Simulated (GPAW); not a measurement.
# In2STe monolayer: work function by functional and basis, part 3 of 3

Wanted: work functions and dipole of In2STe monolayer, with the cost of each level. Where a layer proves gapped, the work function hangs on where the smearing puts the Fermi level, and the band edges take its place.

GPAW 26.7.0; GPAW, PAW setups; layer in a repeated cell with vacuum, relaxation of atoms and in-plane cell (the session's first sound run).

So far, upper work function (eV): step 3 (plane waves, PBE) 5.27; step 5 (self-consistent run: xc = "LDA") 5.56; step 6 (self-consistent run: xc = "vdW-DF2", GPAW, PAW setups, GPAW) 5.68; step 7 (OptPBE vdW: xc = "optPBE-vdW", GPAW, PAW setups, GPAW) 5.48; step 8 (self-consistent run: xc = "RPBE") 5.15.

### Step 9. Real-space grid: mode = "fd"

A real-space grid is a second complete basis, so it checks the plane-wave result.

run.py

```python
import json
import numpy as np
from ase import Atoms
from gpaw import GPAW

slab = Atoms(
    ['Te', 'In', 'In', 'S'],
    positions=[
        [-0.00000, 2.39367, 9.00000],
        [-0.00000, 0.00000, 10.49765],
        [-0.00000, -0.00000, 13.31321],
        [-0.00000, 2.39367, 14.35413]],
    cell=[[4.14596, 0.0, 0.0], [-2.07298, 3.5905, 0.0], [0.0, 0.0, 23.3541]],
    pbc=[True, True, False])

slab.calc = GPAW(mode='fd', h=0.18, xc='PBE', kpts={'size': (9, 9, 1), 'gamma': True},
                 occupations={'name': 'fermi-dirac', 'width': 0.05}, nbands='160%',
                 convergence={'density': 1e-05}, maxiter=200,
                 poissonsolver={'dipolelayer': 'xy'},
                 symmetry={'tolerance': 1e-3}, txt='slab.txt')
result = {}
energy = slab.get_potential_energy()
fermi = slab.calc.get_fermi_level()
v = slab.calc.get_electrostatic_potential().mean((0, 1)) - fermi
n = slab.calc.get_pseudo_density().mean((0, 1))
L = slab.cell[2, 2]
z = np.arange(len(v)) * L / len(v)
low, high = slab.positions[:, 2].min(), slab.positions[:, 2].max()
below, above = np.interp([low - 6.8, high + 6.8], z, v)
slopes = [np.interp(x, z, np.gradient(v, z)) for x in (low - 6.8, high + 6.8)]
eps = np.array([[slab.calc.get_eigenvalues(k, s) for k in range(len(slab.calc.get_ibz_k_points()))]
                for s in range(slab.calc.get_number_of_spins())]) - fermi
top, bottom = eps[eps < 0].max(), eps[eps > 0].min()
dipole = slab.get_dipole_moment()[2]
print(f'energy {energy:.4f} eV, Fermi level {fermi:.4f} eV, dipole {dipole:.5f} e A')
print(f'potential 6.8 A off the faces, from the Fermi level: lower {below:.4f} eV, upper {above:.4f} eV')
print(f'slope of the potential there: lower {slopes[0]:.5f}, upper {slopes[1]:.5f} eV/A')
print(f'nearest levels on the mesh: {top:.4f} and {bottom:.4f} eV')
print('magnetic moment', round(slab.get_magnetic_moment(), 3))
result.update(energy=energy, fermi=fermi, dipole=dipole, below=below, above=above, slopes=slopes, edges=[top, bottom],
              z=z.tolist(), v=v.tolist(), n=n.tolist(), positions=slab.positions.tolist(),
              forces=slab.get_forces(apply_constraint=False).tolist(), moments=slab.get_magnetic_moments().tolist())
json.dump(result, open('result.json', 'w'))
```

The run is started by

```sh
$ OMP_NUM_THREADS=1 OPENBLAS_NUM_THREADS=1 python run.py
```

Wall time 3.1 min (1 thread of Arm Neoverse V1, shared host); peak memory 0.74 GiB.

This step gave:

```
dipole along the normal                    : -0.04148 e·Å
levels nearest the Fermi level on the mesh : -0.4703, 0.4319 eV from the Fermi level
upper work function                        : 5.263 eV
lower work function                        : 4.758 eV
upper ionisation energy                    : 5.734 eV
```

The electrostatic potential energy of an electron (without an applied field's), less the Fermi level, planar mean oscillates, so the rows of the table below give means over windows of 1 Å about each position, cut where the curve ends. Its maxima inside the range that stand out by 2 % of the span (Å: eV): 9.8: -5.51, 11.9: 2.37, 13.9: -8.84. Its minima: 9.0: -14.3, 10.5: -11.8, 13.3: -12.2, 14.3: -11.8.

Table of electrostatic potential energy of an electron (without an applied field's), less the Fermi level, planar mean by z; means over each step:

```
z (Å)  electrostatic potential energy of an electron (without an applied field's), less the Fermi level, planar mean (eV)
    0                                                                                                                4.78
    1                                                                                                                4.76
    2                                                                                                                4.76
    3                                                                                                                4.76
    4                                                                                                                4.76
    5                                                                                                                4.76
    6                                                                                                                4.74
    7                                                                                                                4.51
    8                                                                                                               0.974
    9                                                                                                               -11.2
   10                                                                                                               -7.95
   11                                                                                                               -4.98
   12                                                                                                                1.72
   13                                                                                                               -7.47
   14                                                                                                               -10.3
   15                                                                                                              -0.508
   16                                                                                                                4.94
   17                                                                                                                5.25
   18                                                                                                                5.26
   19                                                                                                                5.26
   20                                                                                                                5.26
   21                                                                                                                5.26
   22                                                                                                                5.26
   23                                                                                                                5.26
```

The highest filled level lies 0.470 eV under the Fermi level, so the ionisation energy from the upper face is 5.263 + 0.470 = 5.734 eV, against 5.735 eV in the base run.

### Step 10. Atomic orbitals: mode = "lcao"

Atom-centred orbitals end a few angstrom from the surface, which tests how much the density's tail matters.

run.py: that of step 9 with these lines changed.

```diff
@@ -15,4 +15,4 @@
 
-slab.calc = GPAW(mode='fd', h=0.18, xc='PBE', kpts={'size': (9, 9, 1), 'gamma': True},
-                 occupations={'name': 'fermi-dirac', 'width': 0.05}, nbands='160%',
+slab.calc = GPAW(mode='lcao', basis='dzp', h=0.18, xc='PBE', kpts={'size': (9, 9, 1), 'gamma': True},
+                 occupations={'name': 'fermi-dirac', 'width': 0.05}, nbands='120%',
                  convergence={'density': 1e-05}, maxiter=200,
```

The job ended after 58 s (1 thread; peak memory 0.34 GiB).

This step gave:

| Quantity | Value |
| --- | --- |
| dipole along the normal | -0.05334 e·Å |
| levels nearest the Fermi level on the mesh | -0.5044, 0.4655 eV from the Fermi level |
| upper work function | 5.183 eV |
| lower work function | 4.534 eV |
| upper ionisation energy | 5.688 eV |

The highest filled level lies 0.504 eV under the Fermi level, so the ionisation energy from the upper face is 5.183 + 0.504 = 5.688 eV, against 5.735 eV in the base run.

### Step 11. The ladder

Times are for 1 thread of Arm Neoverse V1, shared host. Results by setting:

```
no.         run  upper ionisation energy (eV)     time  memory (GiB)
  1          pw                         5.735     45 s          0.25
  2      revPBE                         5.653     45 s          0.25
  3         LDA                         5.949     43 s          0.25
  4     vdW DF2                         6.089     59 s          0.47
  5  optPBE vdW                         5.944     60 s          0.47
  6        RPBE                         5.660     48 s          0.25
  7          fd                         5.734  3.1 min          0.74
  8        lcao                         5.688     58 s          0.34
```

### Step 12. Side by side

Results and costs are gathered.

This step: comparison of work functions, dipole and cost (GPAW 26.7.0).

Ladder, by row:

```
      step  code  work function, upper (eV)  work function, lower (eV)  dipole (e Å)  wall time (s)  peak memory (GiB)  threads
        pw  GPAW                      5.266                      4.757       -0.0421          44.54               0.25        1
    revPBE  GPAW                      5.147                      4.643      -0.04167          44.55               0.25        1
       LDA  GPAW                      5.558                      5.054      -0.04172           43.2               0.25        1
   vdW-DF2  GPAW                      5.682                      5.115       -0.0469          59.27               0.47        1
optPBE-vdW  GPAW                      5.477                      4.961      -0.04267          59.68               0.47        1
      RPBE  GPAW                      5.146                      4.639      -0.04192          47.62               0.25        1
        fd  GPAW                      5.263                      4.758      -0.04148          187.3               0.74        1
      lcao  GPAW                      5.183                      4.534      -0.05334          57.99               0.34        1
```

### Step 13. A changed run

One more run, with changed settings.

This step: GPAW, PAW setups; slab in vacuum (GPAW 26.7.0).

run.py: that of step 10 with these lines changed.

```diff
@@ -15,5 +15,5 @@
 
-slab.calc = GPAW(mode='lcao', basis='dzp', h=0.18, xc='PBE', kpts={'size': (9, 9, 1), 'gamma': True},
-                 occupations={'name': 'fermi-dirac', 'width': 0.05}, nbands='120%',
-                 convergence={'density': 1e-05}, maxiter=200,
+slab.calc = GPAW(mode='fd', h=0.4, xc='PBE', kpts={'size': (9, 9, 1), 'gamma': True},
+                 occupations={'name': 'fermi-dirac', 'width': 0.05}, nbands='160%',
+                 convergence={'density': 1e-05}, maxiter=75,
                  poissonsolver={'dipolelayer': 'xy'},
```

The job ended after 22 s (1 thread; peak memory 0.16 GiB).

The run finished. A setting was moved off its sound value on purpose, so it serves as a test and not as the result.

The fault put into the input: a grid far too coarse (mode = "fd" and h = 0.4).

The two runs compared:

```
                     quantity   this run  sound run  difference
dipole along the normal (e·Å)  -0.042886  -0.042099     -7.9e-4
     upper work function (eV)     5.2921     5.2661      0.0260
     lower work function (eV)     4.7692     4.7569      0.0124
 upper ionisation energy (eV)     5.9170     5.7345       0.183
```

The two runs differ clearly in the upper ionisation energy: 5.92 eV against 5.73 eV.

### Step 14. Outcome

```yaml
work_function_upper_and_lower_face_fermi_level_placed_in_the_gap_by_the_smearing: 5.266 and 4.757 eV
ionisation_energy_from_the_upper_face_highest_filled_level_on_the_mesh: 5.73 eV
electron_affinity_from_the_upper_face_lowest_empty_kohn_sham_level_on_the_mesh: 4.84 eV
dipole_along_the_normal: -0.0421 e Å
```

What this shows: With plane waves and PBE the ionisation energy from the upper face is 5.73 eV and the Kohn-Sham electron affinity 4.84 eV. The two faces differ by 0.51 eV, the step that the slab's dipole makes (e p/(ε0 A) gives 0.51 eV), so the dipole layer is needed. The levels nearest the Fermi level on the mesh lie 0.898 eV apart, so the slab is gapped there: the smearing puts the Fermi level inside the gap, and from either face the ionisation energy is the work function plus 0.47 eV. Both are Kohn-Sham levels on the mesh, and semilocal gaps are too small, so the affinity tends to come out too large and the ionisation energy too small. Work functions of a gapped slab move with the place of the Fermi level in the gap; over the runs without a planted fault the highest filled level on the mesh lies 5.65 (revPBE) to 6.09 eV (vdW-DF2) under the upper vacuum level. With elements this heavy, spin-orbit coupling can move band edges by tenths of an eV. The relaxation of atoms and cell ran in a fully periodic cell without the dipole layer, so the atoms of this polar layer felt a small spurious field. The layer's cell and atoms come from the relaxation; spin-orbit coupling and temperature are left out.

[Logs are printed without paths, hosts, clocks, repeated set-up lines and the standing remarks that a program may print on its own settings, such as how far it seeks lower states.]

[Hosts, paths, dates, database ids (printed as entryN), source tags and the programs' standing remarks are cut or masked in the printed files.]
